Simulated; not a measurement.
# Phonons of TiH (Fm-3m) against volume

Does TiH (Fm-3m) expand much on heating, by its phonons?

Method: DFT LDA, scalar-relativistic, plane waves, PAW.

## Step 1: Set-up

Symmetry: Fm-3m, No. 225, cubic system. Conventional cell: a = 4.103 Å, b = 4.103 Å, c = 4.103 Å, α = 90.00°, β = 90.00°, γ = 90.00°. Nearest to Ti lie 6 H at 2.05 Å. Nearest to H lie 6 Ti at 2.05 Å. Farther neighbours are not listed.

## Step 2: Phonons on a q mesh

The cell comes from relaxations at this level that are not shown. Stability and thermal properties need the whole zone. Linear response on a 4×4×4 q mesh gives force constants as far as a supercell of that size would.

Contents of input.yaml:

```yaml
crystal:
  lattice:
    - [0.0, 2.051566442, 2.051566442]
    - [2.051566442, 0.0, 2.051566442]
    - [2.051566442, 2.051566442, 0.0]
  atoms:
    - { symbol: Ti, position: [0.0, 0.0, 0.0] }
    - { symbol: H, position: [0.5, 0.5, 0.5] }
kpoints:
  mp_grid: { grid: [16, 16, 16] }
hamiltonian:
  xc: lda
scf:
  occupations: { method: methfessel_paxton, width: 0.15 }
output:
  eigenvalues: true
phonons:
  method: dfpt
  qmesh: [4, 4, 4]
  temperatures: { t_max: 1000, t_step: 50 }
  qpath:
    path:
      - [[0.0, 0.0, 0.0], [0.5, 0.0, 0.5], [0.625, 0.25, 0.625]]
      - [[0.375, 0.375, 0.75], [0.0, 0.0, 0.0], [0.5, 0.5, 0.5], [0.5, 0.25, 0.75], [0.5, 0.0, 0.5]]
    npoints: 10
```

Started as:

```sh
$ dft run input.yaml --threads 4 --pin off --max-ram 7168MiB --backend cpu --events-out ev --progress --plain --runs-dir out
```

Numbers of over 12 decimals in the logs are rounded to 6 here.

Output:

```text
Engine: dft, aarch64-unknown-linux-gnu
Pseudopotentials: kind: paw
Pseudopotential: Ti, paw, valence charge 12, recommended cutoff 420 eV (normal), Ti.paw
Pseudopotential: H, paw, valence charge 1, recommended cutoff 420 eV (normal), H.paw
Functional definition: SPW92
  exchange = slater_x
  correlation = pw_c
Crystal: 2 atoms, lattice volume = 17.270 Å³
Basis set: ecut = 420 eV, 331 PW (Γ), exchange–correlation on 40×40×40 points (8 copies of the dense FFT grid, shifted against one another)
Bands: 11, of which v1, the nominal top of the filled ones, is band 7 counted from 1 (6 counted from 0)
Symmetry: 48 space group operations
k-points: 145 of 4096
Non-local potential: Ti, projectors of the file, l = 0: 3, l = 1: 2, l = 2: 3, l = 3: 1
Non-local potential: H, projectors of the file, l = 0: 2, l = 1: 1
PAW form: soft (Blöchl's): semilocal exchange-correlation on the pseudo side does not see the compensation charge
PAW frozen core: Ti, regenerated for the run's functional, and the local potential with it (the file was generated under x = pbe(κ = 0.804, μ = 0.219515), c = pbe(β = 0.066725))
PAW one-centre angular grid: Ti, 590 points (default); XC on 64 Gauss nodes
PAW one-centre angular grid: H, 110 points (default); XC on 64 Gauss nodes
Initial density: superposition of atomic densities (neutral atoms: chi_scale 0, normalization atom), corrected by the library's trained network
Initial wavefunctions: pseudopotential atomic-orbital guess
Functional: x = slater, c = lda
SCF iter   1: F=—  HF=-2466.783740 eV  |F-HF|=—  |Δ(HF+E_count)|=         —  Δρ=1.07e-2  dr2=1.50e-2  ethr=1.77e-3  ⟨swp⟩=4.3  Hψ=8238  notcnv=0
preconditioner: auto → none  [metal: Δε(μ)=0.021 eV  Ē_g=6.876 eV  σ=0.150 eV  W_gap=0.12  n_scr=0 (ndim 8)  ℏωp=20.0 eV  f_vac=0.000  D(μ)=1.75/eV (n_scr^D=14)]
SCF iter   2: F=—  HF=-2466.777932 eV  |F-HF|=—  |Δ(HF+E_count)|=   5.81e-3  S|Δr|=    0.00e0  Δρ=3.44e-3  dr2=1.44e-3  ethr=1.15e-4  ⟨swp⟩=1.0  Hψ=2755  notcnv=0
SCF iter   3: F=—  HF=-2466.777437 eV  |F-HF|=—  |Δ(HF+E_count)|=   4.96e-4  S|Δr|=    0.00e0  Δρ=7.11e-4  dr2=5.40e-5  ethr=1.11e-5  ⟨swp⟩=2.0  Hψ=1718  notcnv=0
SCF iter   4: F=—  HF=-2466.777425 eV  |F-HF|=—  |Δ(HF+E_count)|=   1.15e-5  S|Δr|=    0.00e0  Δρ=2.39e-4  dr2=3.75e-6  ethr=4.16e-7  ⟨swp⟩=2.7  Hψ=2504  notcnv=0
SCF iter   5: F=—  HF=-2466.777427 eV  |F-HF|=—  |Δ(HF+E_count)|=   1.81e-6  S|Δr|=    0.00e0  Δρ=6.44e-5  dr2=2.45e-7  ethr=2.89e-8  ⟨swp⟩=2.9  Hψ=2486  notcnv=0
SCF iter   6: F=—  HF=-2466.777426 eV  |F-HF|=—  |Δ(HF+E_count)|=   1.07e-6  S|Δr|=    0.00e0  Δρ=8.14e-6  dr2=3.86e-9  ethr=1.89e-9  ⟨swp⟩=2.9  Hψ=2502  notcnv=0
SCF iter   7: F=—  HF=-2466.777426 eV  |F-HF|=—  |Δ(HF+E_count)|=  3.55e-11  S|Δr|=    0.00e0  Δρ=5.23e-7  dr2=1.65e-11  ethr=2.97e-11  ⟨swp⟩=2.2  Hψ=2317  notcnv=0
SCF iter   8: F=-2466.777426 eV  HF=-2466.777426 eV  |F-HF|=9.09e-13  |Δ(HF+E_count)|=    0.00e0  S|Δr|=    0.00e0  Δρ=2.14e-8  dr2=2.60e-14  ethr=1.00e-12  ⟨swp⟩=4.8  Hψ=5339  notcnv=0
SCF 1 converged in 8 iterations: F = -2466.777426 eV  dr2 = 2.60e-14
  greatest PAW one-centre occupation: 0.999 electrons in one spin orbital (limit 2), on the Ti atom at site 0 (counted from 0), in its partial waves of l = 0
phonons: the bands overlap, so this run is a metal and interpolates without the dipole-dipole term. If the crystal is really an insulator or semiconductor, its LO-TO splitting is missing
NSCF: frozen V_eff on 145 k-points
NSCF: frozen V_eff on 349 k-points
DFPT response loops at q = (0, 0, 0) (fractional): preconditioner auto → Kerker (q_TF=auto, 2.602 Å⁻¹) (partly filled bands, converged f_vac=0.000); β = 1.00, the filter's whole step (`scf.mixing.beta` (0.50) is not read by the response loops under this deck's `scf.mixing.preconditioner`; to damp them name `kerker` or `kerker_dos`, under which they read `scf.mixing.beta`, and type it under 1.00, their step now; both keys bind the ground state too); Broyden in place of MSR1
NSCF: frozen V_eff on 4352 k-points
DFPT response loops at q = (0, 0, 0.25) (fractional): mixed as the last ones told, above
NSCF: frozen V_eff on 2196 k-points
DFPT response loops at q = (0, 0, -0.5) (fractional): mixed as the last ones told, above
NSCF: frozen V_eff on 2320 k-points
DFPT response loops at q = (0, 0.25, 0.25) (fractional): mixed as the last ones told, above
NSCF: frozen V_eff on 8192 k-points
DFPT response loops at q = (0, 0.25, -0.5) (fractional): mixed as the last ones told, above
NSCF: frozen V_eff on 4352 k-points
DFPT response loops at q = (0, 0.25, -0.25) (fractional): mixed as the last ones told, above
NSCF: frozen V_eff on 1242 k-points
DFPT response loops at q = (0, -0.5, -0.5) (fractional): mixed as the last ones told, above
NSCF: frozen V_eff on 2320 k-points
DFPT response loops at q = (0.25, -0.5, -0.25) (fractional): mixed as the last ones told, above
SCF converged after 8 iterations
Stability not checked: this state was not tested for a lower state beside it, because cold or Methfessel-Paxton smearing, or corrected tetrahedra, fill the levels in a way that the test cannot read (fill_not_monotonic; see scf.lower_state_search)
Free energy (F): -2466.777426 eV
Harris-Foulkes:  -2466.777426 eV  (|F-HF|=9.09e-13)
Internal energy: -2466.778355 eV  (E = F + TS)
E sigma→0 (E₀):  -2466.777658 eV
Entropy (-TS):   0.000929 eV (0.464 meV/atom)
Fermi energy:    14.258101 eV
--- Per-component energies (eV) ---
  E_band       = -137.934520
  E_kinetic    = 289.498931
  E_local      = -768.600271  (includes V_loc(G=0)·N_el)
  E_nonlocal   = 13.585105
  E_hartree    = 317.963486
  E_xc         = -107.158530
  E_vxc        = -135.366050  (∫ρ·V_xc dr)
  E_paw        = -999.957597  (= ΣΔE_a)
  E_vpaw       = -172.978152  (= ΣTr[D̂ρ^β])
  E_aug_tail   = -0.001050  (compensation charges beyond the density's cutoff)
  E_ewald      = -1212.434378
  E_core_change = 0.325950  (= ΣΔE_core)
  E_smearing   = 0.000929  (= −TS)
  E_closure    = -0.000000  (closes the sum)
  Σ components = -2466.777426   (vs F -2466.777426, Δ=0.00e0)
--- Band table (eV; the first three rows and the last of 145) ---
  k-point 0: bands = [... 3 lower, -17.9483, 4.6202, 14.9543, 14.9543, 14.9543, 16.5173, 16.5173, 25.5595]
  k-point 1: bands = [... 3 lower, -17.9518, 4.7367, 14.8632, 15.0011, 15.0011, 16.4732, 16.4732, 25.0367]
  k-point 2: bands = [... 3 lower, -17.9618, 5.0781, 14.5995, 15.1091, 15.1091, 16.3844, 16.3844, 23.9494]
  k-point 144: bands = [... 3 lower, -18.2299, 8.0572, 13.4857, 13.4857, 15.7998, 18.1660, 20.6883, 21.9170]
--- Phonons (Γ-DFPT): 2 representative perturbations + reference (Σ response iterations 7) ---
  ASR residual: 2.696e-6 → 0.000e0 eV/Å²; symmetrization residual: 8.422e-7 eV/Å²
  ASR residual per site (eV/Å²): 2.70e-6 5.53e-7
  Γ frequencies (cm⁻¹): 0.00 0.00 0.00 956.08 956.08 956.08
--- Phonons (arbitrary-q DFPT): 8 irreducible q on the 4×4×4 mesh ---
  q = [0.0000, 0.0000, 0.0000] (star 1, of the zone-centre solve; hermiticity 5.08e-7, symmetrization 6.80e-13): -0.00 -0.00 0.00 956.08 956.08 956.08
  q = [0.0000, 0.0000, 0.2500] (star 8, 2 solved perturbations on 2176 of 4096 k-point pairs; hermiticity 3.08e-7, symmetrization 2.03e-8): 56.44 56.44 206.67 941.35 960.83 960.83
  q = [0.0000, 0.0000, -0.5000] (star 4, 2 solved perturbations on 1098 of 4096 k-point pairs; hermiticity 5.02e-9, symmetrization 2.51e-9): 158.97 158.97 321.70 899.53 970.55 970.55
  q = [0.0000, 0.2500, 0.2500] (star 6, 4 solved perturbations in 3616 linear systems a pass and spin channel, the states on 1160 of 4096 k-point pairs; hermiticity 1.53e-7, symmetrization 3.73e-8): 128.05 128.05 145.21 940.35 940.35 988.80
  q = [0.0000, 0.2500, -0.5000] (star 24, 4 solved perturbations in 12544 linear systems a pass and spin channel, the states on 4096 of 4096 k-point pairs; hermiticity 8.25e-8, symmetrization 3.88e-8): 157.02 176.16 268.86 943.46 956.74 970.98
  q = [0.0000, 0.2500, -0.2500] (star 12, 4 solved perturbations in 6672 linear systems a pass and spin channel, the states on 2176 of 4096 k-point pairs; hermiticity 1.78e-7, symmetrization 5.43e-8): 71.47 173.94 264.55 925.76 967.30 975.74
  q = [0.0000, -0.5000, -0.5000] (star 3, 4 solved perturbations in 1940 linear systems a pass and spin channel, the states on 621 of 4096 k-point pairs; hermiticity 7.18e-8, symmetrization 5.55e-9): 216.12 216.12 230.26 951.73 951.73 966.19
  q = [0.2500, -0.5000, -0.2500] (star 6, 4 solved perturbations in 3498 linear systems a pass and spin channel, the states on 1160 of 4096 k-point pairs; hermiticity 1.10e-7, symmetrization 8.26e-9): 197.27 212.73 212.73 941.02 941.02 989.52
  sum rule: each row above includes the acoustic sum rule's correction from the zone centre's row sums; it moved no ω² by more than (0.39 cm⁻¹)²
  mesh force constants: q→R imaginary residual 1.49e-18; ASR residual 2.696e-6 → 0.000e0 eV/Å²; symmetrization residual 1.776e-15 eV/Å²
  interpolated dispersion: 62 rows × 6 modes
  density of states and harmonic sums: on the 28×28×28 q-mesh, interpolated from the force constants of a 4×4×4 supercell (no non-analytic term)
  largest difference from the sums on the solved wave vectors: F 1.71e-2 eV, S 2.32e-5 and C_V 6.67e-6 eV/K
  zero-point energy: 0.210461 eV/cell   skipped modes (ω ≤ 0): 90, of them read as no rigid motion or as one in doubt: 87 (1.173e-1 modes/cell left out, lowest -77.36 cm⁻¹)   left out of the sums: 1.96e-2 of the cell's modes: C_V's classical limit lies that fraction below 3 k_B per atom; for a crystal, a wire or a layer, F and S can be off by more, and a phonons.interpolated_qmesh denser along its periods is the remedy for the sampling
```

The job ended after 1.9 min (4 threads of Arm Neoverse V2, shared host; peak memory 2.2 GiB).

In the SCF lines HF is the Harris–Foulkes energy and dr2 the Hartree energy of the density residual, in eV; the loop may stop once dr2 is under the threshold and the program's other checks hold. Hψ counts applications of the Hamiltonian.

This step gave:

```yaml
volume_per_atom: 8.635 Å³
gap_on_the_k_mesh: 0 eV
sum_rule_residual_before_enforcement: 2.70e-6 eV/Å²
lowest_frequency_on_the_path: -76.65 cm⁻¹
point_group: m-3m
highest_frequency_on_the_path_or_at_a_solved_wavevector: 989.5 cm⁻¹
highest_optical_mode_at_the_zone_centre_no_lo_to_term: 956.1 cm⁻¹
lowest_optical_zone_centre_mode: 956.1 cm⁻¹
lowest_mode_on_the_q_mesh_acoustic_modes_at_gamma_apart: 56.44 cm⁻¹
```

Frequencies (cm⁻¹) solved at each irreducible wavevector; negative means imaginary. Frequencies by wavevector, by row:

```tsv
q in reciprocal lattice units	star	mode 1	mode 2	mode 3	mode 4	mode 5	mode 6
0 0 0	1	0	0	0	956.1	956.1	956.1
0 0 0.25	8	56.4	56.4	206.7	941.4	960.8	960.8
0 0 -0.5	4	159	159	321.7	899.5	970.5	970.5
0 0.25 0.25	6	128.1	128.1	145.2	940.4	940.4	988.8
0 0.25 -0.5	24	157	176.2	268.9	943.5	956.7	971
0 0.25 -0.25	12	71.5	173.9	264.6	925.8	967.3	975.7
0 -0.5 -0.5	3	216.1	216.1	230.3	951.7	951.7	966.2
0.25 -0.5 -0.25	6	197.3	212.7	212.7	941	941	989.5
```

Symmetry leaves 8 wavevectors to solve. The lowest mode among them, the acoustic zeros apart, lies at q = (0, 0, 0.25) and is real, 56.4 cm⁻¹. Between them the interpolated path dips to 77i cm⁻¹.

## Step 3: Relaxing at another volume, volume ratio 0.97

The volume is scaled by 0.97 and held; symmetry leaves nothing to relax, so this is a single point. The modes can then be followed against volume.

input.yaml, the sections that differ from step 2:

```yaml
crystal:
  lattice:
    - [0.0, 2.0308421318, 2.0308421318]
    - [2.0308421318, 0.0, 2.0308421318]
    - [2.0308421318, 2.0308421318, 0.0]
  atoms:
    - { symbol: Ti, position: [0.0, 0.0, 0.0] }
    - { symbol: H, position: [0.5, 0.5, 0.5] }
output:
  forces: true
  stress: true
  eigenvalues: true
  write_density: true
  write_potential: true
  elf: true
  volumetric_format: npy
# kpoints, hamiltonian, scf: as in step 2
# phonons: removed
```

Output:

```text
[...]
Crystal: 2 atoms, lattice volume = 16.752 Å³
Basis set: ecut = 420 eV, 331 PW (Γ)
Bands: 11, of which v1, the nominal top of the filled ones, is band 7 counted from 1 (6 counted from 0)
Symmetry: 48 space group operations
[...]
k-points: 145 of 4096
[...]
--- Band table (eV; the first three rows and the last of 145) ---
  k-point 0: bands = [... 3 lower, -17.3559, 4.9974, 15.4725, 15.4725, 15.4725, 17.1044, 17.1044, 26.3789]
  k-point 1: bands = [... 3 lower, -17.3597, 5.1176, 15.3776, 15.5212, 15.5212, 17.0579, 17.0579, 25.8306]
  k-point 2: bands = [... 3 lower, -17.3707, 5.4693, 15.1037, 15.6336, 15.6336, 16.9641, 16.9641, 24.7052]
  k-point 144: bands = [... 3 lower, -17.6668, 8.4252, 13.9766, 13.9766, 16.3573, 18.8233, 21.4362, 22.6891]
[key lines of the parts left out:]
SCF converged after 5 iterations
Free energy (F): -2466.769255 eV
Fermi energy:    14.769134 eV
P = ⅓ Tr σ = 5.1779 GPa (51.779 kbar)
```

The job ended after 0.59 s (4 threads; peak memory 0.3 GiB; 1.8 s of CPU time).

This step gave:

```yaml
pressure: 5.178 GPa
volume_per_atom: 8.376 Å³
```

Electrostatic potential energy in the ac plane of the conventional cell at fractional y = 0.000, with atoms of Ti and H within 0.2 Å of it. With pseudopotentials it is smooth inside the atoms' cores, unlike the true potential.

Ten even steps from '_' (-25 eV) to '@' (14 eV), each cell a mean:
```
____::**@@@@==::**@@%%==..__
..::==%%@@@@@@%%@@@@@@**--..
==++##@@@@@@@@@@@@@@@@%%**==
%%@@@@@@@@%%****##%%@@@@@@%%
@@@@@@@@##==::::--**%%@@@@@@
++%%@@@@++::____..--##@@@@**
__++@@%%==..______::**@@%%::
::**@@%%==..______::**@@@@==
%%@@@@@@**--....::==%%@@@@@@
@@@@@@@@%%**====++##@@@@@@@@
**##%%@@@@@@%%%%@@@@@@@@%%**
::--**%%@@@@@@@@@@@@@@##==::
__..--##@@@@**++%%@@@@++::__
____::**@@%%::__++@@%%==..__
```
Columns run along a (4.1 Å; values clipped at the 3rd and 97th percentile), rows up along c (4.1 Å), edges of the conventional cell, whose origin can differ from the input's. Atoms in or near the plane, at fractional coordinates: Ti at (0.00, 0.00), Ti at (0.50, 0.50), H at (0.50, 0.00), H at (0.00, 0.50).

Valence density in the ac plane of the conventional cell at fractional y = 0.000, with atoms of Ti and H within 0.2 Å of it. It is the smooth field of the valence electrons, not physical close to the nuclei.

Values in units of 1e0 e/Å³, 14 rows by 14 columns, each cell a mean:
```
9.0 6.5 2.4 0.5 0.3 0.4 0.8 1.1 0.7 0.4 0.3 1.0 4.0 7.9
4.7 3.1 1.1 0.3 0.3 0.3 0.4 0.5 0.4 0.3 0.3 0.5 1.8 4.0
1.1 0.8 0.4 0.2 0.2 0.3 0.3 0.3 0.3 0.2 0.2 0.3 0.5 1.0
0.3 0.3 0.2 0.2 0.2 0.3 0.5 0.5 0.4 0.3 0.2 0.2 0.3 0.3
0.4 0.3 0.3 0.2 0.4 1.1 2.4 2.9 1.9 0.7 0.3 0.2 0.3 0.4
0.8 0.5 0.3 0.3 0.8 3.1 6.5 7.5 5.2 1.9 0.4 0.3 0.4 0.7
1.5 0.8 0.4 0.3 1.1 4.7 9.0 9.9 7.5 2.9 0.5 0.3 0.5 1.1
1.1 0.7 0.4 0.3 1.0 4.0 7.9 9.0 6.5 2.4 0.5 0.3 0.4 0.8
0.5 0.4 0.3 0.3 0.5 1.8 4.0 4.7 3.1 1.1 0.3 0.3 0.3 0.4
0.3 0.3 0.2 0.2 0.3 0.5 1.0 1.1 0.8 0.4 0.2 0.2 0.3 0.3
0.5 0.4 0.3 0.2 0.2 0.3 0.3 0.3 0.3 0.2 0.2 0.2 0.3 0.5
2.9 1.9 0.7 0.3 0.2 0.3 0.4 0.4 0.3 0.3 0.2 0.4 1.1 2.4
7.5 5.2 1.9 0.4 0.3 0.4 0.7 0.8 0.5 0.3 0.3 0.8 3.1 6.5
9.9 7.5 2.9 0.5 0.3 0.5 1.1 1.5 0.8 0.4 0.3 1.1 4.7 9.0
```
Columns run along a (4.1 Å), rows up along c (4.1 Å), edges of the conventional cell, whose origin can differ from the input's. Atoms in or near the plane, at fractional coordinates: Ti at (0.00, 0.00), Ti at (0.50, 0.50), H at (0.50, 0.00), H at (0.00, 0.50).

ELF in the ac plane of the conventional cell at fractional y = 0.000, with atoms of Ti and H within 0.2 Å of it. It is the smooth field of the valence electrons, not physical close to the nuclei.

Ten even steps from '0' (0.11) to '9' (0.99), each cell a mean:
```
14401799840143
44201477630144
11001111111011
00110000001100
54210244320134
98401443430168
99501410340179
98401431440179
76301444420147
11110111100111
00011000011000
43201345421024
34301689840144
03401799950141
```
Columns run along a (4.1 Å), rows up along c (4.1 Å), edges of the conventional cell, whose origin can differ from the input's. Atoms in or near the plane, at fractional coordinates: Ti at (0.00, 0.00), Ti at (0.50, 0.50), H at (0.50, 0.00), H at (0.00, 0.50).

## Step 4: Phonons at the other volume, volume ratio 0.97

The phonons are repeated at this volume on the same k and q meshes.

input.yaml, the sections that differ from step 3:

```yaml
output:
  eigenvalues: true
phonons:
  method: dfpt
  qmesh: [4, 4, 4]
  temperatures: { t_max: 1000, t_step: 50 }
  qpath:
    path:
      - [[0.0, 0.0, 0.0], [0.5, 0.0, 0.5], [0.625, 0.25, 0.625]]
      - [[0.375, 0.375, 0.75], [0.0, 0.0, 0.0], [0.5, 0.5, 0.5], [0.5, 0.25, 0.75], [0.5, 0.0, 0.5]]
    npoints: 10
# crystal, kpoints, hamiltonian, scf: as in step 3
```

Output:

```text
[...]
Crystal: 2 atoms, lattice volume = 16.752 Å³
Basis set: ecut = 420 eV, 331 PW (Γ), exchange–correlation on 40×40×40 points (8 copies of the dense FFT grid, shifted against one another)
Bands: 11, of which v1, the nominal top of the filled ones, is band 7 counted from 1 (6 counted from 0)
Symmetry: 48 space group operations
k-points: 145 of 4096
[...]
SCF iter   1: F=—  HF=-2466.775934 eV  |F-HF|=—  |Δ(HF+E_count)|=         —  Δρ=1.12e-2  dr2=1.58e-2  ethr=1.77e-3  ⟨swp⟩=4.3  Hψ=8209  notcnv=0
[...]
SCF iter   7: F=-2466.769255 eV  HF=-2466.769255 eV  |F-HF|=0.00e0  |Δ(HF+E_count)|=  1.49e-10  S|Δr|=    0.00e0  Δρ=9.48e-8  dr2=4.55e-13  ethr=1.00e-12  ⟨swp⟩=3.7  Hψ=6626  notcnv=0
SCF 1 converged in 7 iterations: F = -2466.769255 eV  dr2 = 4.55e-13
[...]
NSCF: frozen V_eff on 145 k-points
[...]
SCF converged after 7 iterations
[...]
Free energy (F): -2466.769255 eV
[...]
Internal energy: -2466.770217 eV  (E = F + TS)
E sigma→0 (E₀):  -2466.769495 eV
Entropy (-TS):   0.000962 eV (0.481 meV/atom)
Fermi energy:    14.769240 eV
[...]
--- Band table (eV; the first three rows and the last of 145) ---
  k-point 0: bands = [... 3 lower, -17.3557, 4.9975, 15.4727, 15.4727, 15.4727, 17.1045, 17.1045, 26.3790]
  k-point 1: bands = [... 3 lower, -17.3595, 5.1177, 15.3777, 15.5214, 15.5214, 17.0581, 17.0581, 25.8308]
  k-point 2: bands = [... 3 lower, -17.3705, 5.4694, 15.1038, 15.6337, 15.6337, 16.9643, 16.9643, 24.7053]
  k-point 144: bands = [... 3 lower, -17.6666, 8.4253, 13.9767, 13.9767, 16.3574, 18.8235, 21.4364, 22.6893]
[...]
ASR residual: 9.528e-6 → 0.000e0 eV/Å²; symmetrization residual: 6.822e-7 eV/Å²
  ASR residual per site (eV/Å²): 9.53e-6 9.40e-6
  Γ frequencies (cm⁻¹): 0.00 0.00 0.00 1004.67 1004.67 1004.67
--- Phonons (arbitrary-q DFPT): 8 irreducible q on the 4×4×4 mesh ---
[...]
interpolated dispersion: 62 rows × 6 modes
[...]
```

Run time: 1.8 min. Hardware: 4 threads; peak memory 2.2 GiB; 6.7 min of CPU time.

This step gave:

```yaml
sum_rule_residual_before_enforcement: 9.53e-6 eV/Å²
lowest_frequency_on_the_path: -80.96 cm⁻¹
highest_frequency_on_the_path_or_at_a_solved_wavevector: 1039 cm⁻¹
highest_optical_mode_at_the_zone_centre_no_lo_to_term: 1005 cm⁻¹
lowest_optical_zone_centre_mode: 1005 cm⁻¹
lowest_mode_on_the_q_mesh_acoustic_modes_at_gamma_apart: 56.43 cm⁻¹
```

Frequencies (cm⁻¹) solved at each irreducible wavevector; negative means imaginary. Frequencies by wavevector, by row:

```tsv
q in reciprocal lattice units	star	mode 1	mode 2	mode 3	mode 4	mode 5	mode 6
0 0 0	1	0	0	0	1005	1005	1005
0 0 0.25	8	56.4	56.4	217.3	991.1	1010	1010
0 0 -0.5	4	163.8	163.8	337.8	952.5	1019	1019
0 0.25 0.25	6	129.7	129.7	156	989.8	989.8	1038
0 0.25 -0.5	24	163.4	182.3	282.9	994.5	1006	1020
0 0.25 -0.25	12	68.9	180.4	279	975.6	1018	1025
0 -0.5 -0.5	3	224.2	224.2	242.4	1000	1000	1018
0.25 -0.5 -0.25	6	204.7	225.2	225.2	992.5	992.5	1039
```

The highest optical mode at the zone centre (no LO-TO term) is 1004.7 cm⁻¹, +48.6 cm⁻¹ against the base run.

[end of part 1 of 2]

[Logs are printed without paths, hosts, clocks, repeated set-up lines and the standing remarks that a program may print on its own settings, such as how far it seeks lower states.]

[Hosts, paths, dates, database ids (printed as entryN), source tags and the programs' standing remarks are cut or masked in the printed files.]
